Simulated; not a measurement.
# λ, α²F and ρ(T) of Tm (P6_3/mmc), part 2 of 4

Question: is the lattice of Tm (P6_3/mmc) stable, and if so, what are its coupling constant and resistivity?

DFT PBE, scalar-relativistic, plane waves, norm-conserving pseudopotentials, 4f of the trivalent lanthanide in the core.

So far. Step 3 (Relaxing cell and atoms): The largest force is now zero by symmetry and the largest stress component 0.0037 GPa. Step 4 (Tight relaxation): The largest force is now zero by symmetry and the largest stress component 0.0025 GPa, small enough for phonons. The relaxed cell has a = 3.547, c = 5.501 Å (conventional setting).

**5. Coupling and resistivity: q 3×3×3, k 12×12×6, scattering 18×18×12**

Phonons, couplings and the Boltzmann equation in one run.

File input.yaml:

```yaml
crystal:
  lattice:
    - [3.547034458, 0.0, 0.0]
    - [-1.773517229, 3.0718219487, 0.0]
    - [0.0, 0.0, 5.5008330469]
  atoms:
    - { symbol: Tm, position: [0.3333333333, 0.6666666667, 0.25] }
    - { symbol: Tm, position: [0.6666666667, 0.3333333333, 0.75] }
kpoints:
  mp_grid: { grid: [12, 12, 6] }
hamiltonian:
  xc: pbe
  pseudopotentials:
    kind: nc
    paw: { Tm: "pseudopotentials/pbe/nc/lanthanide_3plus/Tm.nc.paw" }
scf:
  occupations: { method: methfessel_paxton, width: 0.2 }
output:
  eigenvalues: true
phonons:
  method: dfpt
  qmesh: [3, 3, 3]
  temperatures: { t_max: 1000, t_step: 50 }
  qpath:
    path:
      - [[0.0, 0.0, 0.0], [0.5, 0.0, 0.0], [0.33333333, 0.33333333, 0.0], [0.0, 0.0, 0.0], [0.0, 0.0, 0.5], [0.5, 0.0, 0.5], [0.33333333, 0.33333333, 0.5], [0.0, 0.0, 0.5]]
      - [[0.5, 0.0, 0.5], [0.5, 0.0, 0.0]]
      - [[0.33333333, 0.33333333, 0.5], [0.33333333, 0.33333333, 0.0]]
    npoints: 10
  electrical_resistivity:
    mesh: [18, 18, 12]
    temperatures: [20.0, 50.0, 80.0, 100.0, 150.0, 200.0, 273.0, 300.0, 400.0, 500.0, 600.0, 800.0]
  superconductivity: { mesh: [18, 18, 12] }
```

Started as:

```bash
$ dft run input.yaml --threads 4 --pin off --max-ram 20480MiB --backend cpu --events-out ev --progress --plain --runs-dir out
```

Numbers of over 12 decimals in the logs are rounded to 6 here.

Output:

```text
[...]
Crystal: 2 atoms, lattice volume = 59.936 Å³
Basis set: ecut = 680.284656 eV, 2417 PW (Γ), exchange–correlation on 64×64×96 points (8 copies of the dense FFT grid, shifted against one another)
Bands: 15, of which v1, the nominal top of the filled ones, is band 11 counted from 1 (10 counted from 0)
Symmetry: 24 space group operations
k-points: 76 of 864
[...]
SCF iter   1: F=—  HF=-2495.748385 eV  |F-HF|=—  |Δ(HF+E_count)|=         —  Δρ=1.42e-2  dr2=1.73e-1  ethr=3.10e-3  ⟨swp⟩=4.6  Hψ=4986  notcnv=0
[...]
SCF iter   9: F=-2495.713268 eV  HF=-2495.713268 eV  |F-HF|=0.00e0  |Δ(HF+E_count)|=  9.09e-13  S|Δr|=    0.00e0  Δρ=2.44e-8  dr2=2.77e-13  ethr=1.00e-12  ⟨swp⟩=5.1  Hψ=4276  notcnv=0
SCF 1 converged in 9 iterations: F = -2495.713268 eV  dr2 = 2.77e-13
NSCF: frozen V_eff on 76 k-points
[...]
DFPT response loops at q = (0, 0, 0) (fractional): preconditioner auto → Kerker (q_TF=auto, 2.309 Å⁻¹) (partly filled bands, converged f_vac=0.000); β = 1.00, the filter's whole step (`scf.mixing.beta` (0.50) is not read by the response loops under this deck's `scf.mixing.preconditioner`; to damp them name `kerker` or `kerker_dos`, under which they read `scf.mixing.beta`, and type it under 1.00, their step now; both keys bind the ground state too); Broyden in place of MSR1
[...]
SCF iter   1: F=—  HF=-2495.748385 eV  |F-HF|=—  |Δ(HF+E_count)|=         —  Δρ=1.42e-2  dr2=1.73e-1  ethr=3.10e-3  ⟨swp⟩=4.6  Hψ=4986  notcnv=0
[...]
SCF iter   9: F=-2495.713268 eV  HF=-2495.713268 eV  |F-HF|=0.00e0  |Δ(HF+E_count)|=  9.09e-13  S|Δr|=    0.00e0  Δρ=2.46e-8  dr2=2.85e-13  ethr=1.00e-12  ⟨swp⟩=2.0  Hψ=2272  notcnv=0
SCF 2 converged in 9 iterations: F = -2495.713268 eV  dr2 = 2.85e-13
[...]
SCF converged after 9 iterations
Stability not checked: this state was not tested for a lower state beside it, because cold or Methfessel-Paxton smearing, or corrected tetrahedra, fill the levels in a way that the test cannot read (fill_not_monotonic; see scf.lower_state_search)
Free energy (F): -2495.713268 eV
[...]
Internal energy: -2495.714483 eV  (E = F + TS)
E sigma→0 (E₀):  -2495.713572 eV
Entropy (-TS):   0.001215 eV (0.608 meV/atom)
Fermi energy:    10.214935 eV
Step filling:    the computed levels leave a gap of 0.0537 eV = 0.3 smearing widths at the electron count; against every level under it full and every level over it empty, smearing changes F+E_penalty+E_count by +3.400 meV and its σ→0 estimate by +3.096 meV
[...]
--- Band table (eV; the first three rows and the last of 76) ---
  k-point 0: bands = [... 7 lower, -14.8182, 4.5477, 7.9401, 11.1698, 12.2526, 12.2526, 12.7401, 12.9995]
  k-point 1: bands = [... 7 lower, -14.8632, 4.7563, 7.7479, 11.0295, 12.1366, 12.1366, 12.5242, 12.8097]
  k-point 2: bands = [... 7 lower, -14.8892, 5.3474, 7.1189, 11.0039, 11.9833, 12.0444, 12.0444, 12.4406]
  k-point 75: bands = [... 7 lower, -14.9253, 9.6282, 9.6282, 9.7743, 9.7743, 10.6601, 10.6601, 13.4676]
--- Phonons (Γ-DFPT): 2 representative perturbations + reference (Σ response iterations 8) ---
  ASR residual: 2.360e-5 → 0.000e0 eV/Å²; symmetrization residual: 1.767e-14 eV/Å²
  ASR residual per site (eV/Å²): 2.36e-5 2.36e-5
  Γ frequencies (cm⁻¹): 0.00 0.00 0.00 68.49 68.49 119.54
--- Phonons (arbitrary-q DFPT): 6 irreducible q on the 3×3×3 mesh ---
  q = [0.0000, 0.0000, 0.0000] (star 1, of the zone-centre solve; hermiticity 2.40e-15, symmetrization 3.67e-15): 0.00 0.00 0.00 68.49 68.49 119.54
  q = [0.0000, 0.0000, 0.3333] (star 2, 2 solved perturbations in 372 linear systems a pass and spin channel, the states on 258 of 864 k-point pairs; hermiticity 1.12e-11, symmetrization 1.77e-11, the responses' own estimated error 1.2e-7 eV/Å²): 33.89 33.89 59.16 60.24 60.24 101.69
  q = [0.0000, 0.3333, 0.0000] (star 6, 3 solved perturbations on 312 of 864 k-point pairs; hermiticity 8.94e-10, symmetrization 1.40e-13, the responses' own estimated error 3.4e-7 eV/Å²): 54.82 56.34 85.59 92.15 96.73 115.55
[...]
sum rule: each row above includes the acoustic sum rule's correction from the zone centre's row sums; it moved no ω² by more than (0.19 cm⁻¹)²
  mesh force constants: q→R imaginary residual 0.00e0; ASR residual 2.360e-5 → 0.000e0 eV/Å²; symmetrization residual 5.329e-15 eV/Å²
  interpolated dispersion: 93 rows × 6 modes
  density of states and harmonic sums: on the 21×21×12 q-mesh, interpolated from the force constants of a 3×3×3 supercell (no non-analytic term)
  largest difference from the sums on the solved wave vectors: F 3.10e-2 eV, S 4.05e-5 and C_V 9.53e-6 eV/K
  zero-point energy: 0.029517 eV/cell   skipped modes (ω ≤ 0): 3   left out of the sums: 9.45e-5 of the cell's modes: C_V's classical limit lies that fraction below 3 k_B per atom; for a crystal, a wire or a layer, F and S can be off by more, and a phonons.interpolated_qmesh denser along its periods is the remedy for the sampling
--- Electrical resistivity: potentials and phonons of a 3×3×3 supercell ---
  scattering by harmonic phonons alone, with no dipole-dipole term; scattering by other electrons, impurities, surfaces and spin disorder is left out, and so is spin–orbit coupling
  the resistivity is that of a variational response, whose dependence on the energy is improved iteratively
  at the Fermi level of each mesh (of a tensor a third of its trace):
           mesh   spin    states/(eV spin)  plasma energy (eV)         λ      λ_tr    ħω_log (meV)
       18×18×12                     1.6570              4.1992    0.5851    0.6515           8.743
          9×9×6                     1.5140              3.9260    0.5390    0.6122           8.747
  resistivity on the deck's mesh, µΩ·cm:
     T (K)       trace/3  mesh converged            xx            yy            zz    lowest order   relaxation time
     20.00     3.7865e-1              no     4.6735e-1     4.6735e-1     2.0123e-1       6.1817e-1         4.0246e-1
     50.00      5.3913e0              no      6.6434e0      6.6434e0      2.8871e0        5.9726e0          5.1029e0
     80.00      1.1306e1              no      1.3955e1      1.3955e1      6.0084e0        1.1879e1          1.0579e1
    100.00      1.5025e1              no      1.8548e1      1.8548e1      7.9797e0        1.5667e1          1.4039e1
    150.00      2.3908e1              no      2.9502e1      2.9502e1      1.2721e1        2.4826e1          2.2319e1
    200.00      3.2542e1              no      4.0123e1      4.0123e1      1.7381e1        3.3790e1          3.0377e1
    273.00      4.5024e1              no      5.5424e1      5.5424e1      2.4224e1        4.6807e1          4.2036e1
    300.00      4.9637e1              no      6.1062e1      6.1062e1      2.6787e1        5.1638e1          4.6349e1
    400.00      6.6804e1              no      8.1964e1      8.1964e1      3.6482e1        6.9713e1          6.2418e1
    500.00      8.4156e1              no      1.0297e2      1.0297e2      4.6521e1        8.8151e1          7.8669e1
    600.00      1.0170e2              no      1.2411e2      1.2411e2      5.6902e1        1.0695e2          9.5105e1
    800.00      1.3722e2              no      1.6653e2      1.6653e2      7.8598e1        1.4545e2          1.2831e2
  mean free path at 20 K (of a tensor a third of its trace): 390 nm by what each carries, 307 by the Fermi surface alone
  Hall coefficient in a weak field at 20 K (a third of the trace): -9.288e-11 m³/C (as a tensor it moves by 49.2 % between the two finest meshes); by each state's relaxation time: -1.064e-10 m³/C; by a constant relaxation time: -4.974e-11 m³/C
[...]
the resistivity times a path that all electrons share, by the Fermi surface of the deck's mesh alone (a third of the trace): 1.166e-15 Ω·m²
  not converged in the mesh (λ; λ_tr; the resistivity at 20 K by 8.29 %; the resistivity at 50 K by 5.77 %; the resistivity at 80 K by 6.46 %; the resistivity at 100 K by 6.85 %; the resistivity at 150 K by 7.68 %; the resistivity at 200 K by 8.40 %; the resistivity at 273 K by 9.36 %; the resistivity at 300 K by 9.69 %; the resistivity at 400 K by 10.79 %; the resistivity at 500 K by 11.65 %; the resistivity at 600  [...]
  vibrations of 27 cells: unjudged by the run; compare a larger repeat
  the changes of the potential over all sites missed a rigid shift's by 0.00 % (the site terms' by 0.00 %)
  at the force constants' own smearing the fine mesh and the k-points of their solves give squared frequencies that differ by 3.5 % of the larger at the most, at (0, 0.3333, 0)
--- Superconductivity: potentials and phonons of a 3×3×3 supercell ---
           mesh         λ    ħω_log (meV)  μ* declared at (meV)
       18×18×12    0.5851           8.743                9.420
          9×9×6    0.5390           8.747                9.409
  λ by the species' shares of the modes' patterns: Tm 0.5851
  with the Fermi level up to 14.9 meV (the hardest mode) off, states and modes as they are: density of states 1.6451 to 1.6667 /eV of one spin and cell, λ 0.5784 to 0.5917
  transition temperature on the deck's mesh (K), isotropic and anisotropic, restricted to the Fermi surface (FSR) and over the full bandwidth (FBW), and the last with the density of states resolved in a narrower window:
        μ*   McMillan   Allen–Dynes      iso. FSR      iso. FBW    aniso. FSR    aniso. FBW  narrow window
      0.08      2.651         2.726         2.607         2.607         2.754         2.755          2.755
      0.10      2.148         2.204         2.062         2.062         2.206         2.206          2.206
      0.12      1.694         1.734         1.586         1.586         1.724         1.724          1.724
      0.13      1.487         1.520         1.375         1.375         1.508         1.508          1.508
      0.14      1.293         1.321         1.181         1.181         1.309         1.310          1.310
      0.16      0.948         0.967         0.845         0.845         0.962         0.962          0.962
      0.20      0.433         0.441         0.371         0.370         0.459         0.459          0.459
  isotope coefficients −∂ln Tc/∂ln M under μ* = 0.13, the force constants as they are, of the isotropic transitions restricted to the Fermi surface and over the full bandwidth: Tm 0.375 and 0.375
  gaps at the Fermi level over the full bandwidth under μ* = 0.1, 0.552 K: 0.229 to 0.441 meV
[...]
not converged in the mesh (λ, the transition temperature): between neighbouring meshes, the two finest first, λ moves by 7.88 % and the anisotropic transition temperature over the full bandwidth at μ* = 0.13 by 26.57 %; converged means that the two finest part by at most 2.00 % and 5.00 %
  vibrations of 27 cells: unjudged by the run; compare a larger repeat
[...]
```

Wall time 8 min (4 threads of Arm Neoverse V1, shared host); peak memory 3.1 GiB.

This step gave:

```yaml
zero_point_energy: 0.02952 eV/cell
share_of_imaginary_modes_in_the_plain_interpolation_between_solved_wavevectors: 0
highest_frequency_solved_or_plainly_interpolated: 119.8 cm⁻¹
debye_temperature_second_moment: 152 K
resistivity_at_300_k: 49.64 μΩ cm, mean of the axes
coupling_constant_lambda: 0.5851
density_of_states_at_the_fermi_level: 1.657 states/eV a spin and cell
log_mean_phonon_energy_omega_log: 8.743 meV
transport_coupling_constant_lambda_tr: 0.657, 0.657, 0.6407 (xx, yy, zz)
drude_plasma_energy: 3.52, 3.52, 5.303 eV (xx, yy, zz)
resistivity_times_mean_free_path: 14.44, 14.44, 6.093 × 10⁻¹⁶ Ω m² (xx, yy, zz)
second_moment_phonon_energy_omega: 9.42 meV
coupling_lambda_by_branch: 0.147, 0.121, 0.0951, 0.0867, 0.0802, 0.0546 (branches by rank of frequency)
```

Some points of the scattering mesh along the symmetry lines, up to three branches each (those of largest λ), at most 39 rows; the frequencies are those of the scattering step, which can differ from the solved and plainly interpolated ones; single rows converge slowly. Mode couplings:

| q1 | q2 | q3 | branch | ħω (meV) | λ_q | half width (meV) |
| --- | --- | --- | --- | --- | --- | --- |
| 0.3889 | 0.2222 | 0 | 2 | 9.81 | 0.0994 | 0.0498 |
| 0.3889 | 0.2222 | 0 | 3 | 10.55 | 0.24 | 0.139 |
| 0.3889 | 0.2222 | 0 | 6 | 12.86 | 0.121 | 0.104 |
| 0.1111 | 0.1111 | 0 | 1 | 4.41 | 0.0985 | 0.00997 |
| 0.1111 | 0.1111 | 0 | 4 | 9.63 | 0.198 | 0.0957 |
| 0.1111 | 0.1111 | 0 | 5 | 10.4 | 0.112 | 0.0634 |
| 0 | 0 | 0.25 | 3 | 5.68 | 0.124 | 0.0209 |
| 0 | 0 | 0.25 | 4 | 7.78 | 0.101 | 0.0319 |
| 0 | 0 | 0.25 | 5 | 7.78 | 0.101 | 0.0319 |
| 0.3333 | 0 | 0.5 | 1 | 8.05 | 0.148 | 0.05 |
| 0.3333 | 0 | 0.5 | 2 | 8.05 | 0.148 | 0.05 |
| 0.3333 | 0 | 0.5 | 3 | 8.8 | 0.08 | 0.0322 |
| 0.3333 | 0.3333 | 0.5 | 1 | 6.39 | 0.324 | 0.0688 |
| 0.3333 | 0.3333 | 0.5 | 2 | 6.39 | 0.324 | 0.0688 |
| 0.3333 | 0.3333 | 0.5 | 5 | 12.32 | 0.105 | 0.0832 |
| 0.0556 | 0.0556 | 0.5 | 3 | 6.65 | 0.0549 | 0.0126 |
| 0.0556 | 0.0556 | 0.5 | 5 | 10.53 | 0.0616 | 0.0355 |
| 0.0556 | 0.0556 | 0.5 | 6 | 10.53 | 0.0616 | 0.0355 |
| 0.5 | 0 | 0.25 | 1 | 7.54 | 0.156 | 0.0461 |
| 0.5 | 0 | 0.25 | 2 | 7.82 | 0.1 | 0.0318 |
| 0.5 | 0 | 0.25 | 5 | 12.02 | 0.128 | 0.0967 |
| 0.3333 | 0.3333 | 0.4167 | 1 | 6.56 | 0.282 | 0.063 |
| 0.3333 | 0.3333 | 0.4167 | 2 | 6.56 | 0.282 | 0.063 |
| 0.3333 | 0.3333 | 0.4167 | 5 | 12.27 | 0.0864 | 0.0677 |
| 0.3333 | 0.3333 | 0 | 1 | 10.37 | 0.168 | 0.0939 |
| 0.3333 | 0.3333 | 0 | 2 | 10.37 | 0.168 | 0.0939 |
| 0.3333 | 0.3333 | 0 | 6 | 13.07 | 0.121 | 0.108 |

By its own test the run is not converged in the mesh. λ = 0.585 and 49.6 μΩ cm at 300 K. The run's own test puts 10 % between its two finest meshes on the component of the resistivity at 300 K that moves most, so it is not converged.

(Continued in part 3 of 4.)

[Logs are printed without paths, hosts, clocks, repeated set-up lines and the standing remarks that a program may print on its own settings, such as how far it seeks lower states.]

[Hosts, paths, dates, database ids (printed as entryN), source tags and the programs' standing remarks are cut or masked in the printed files.]
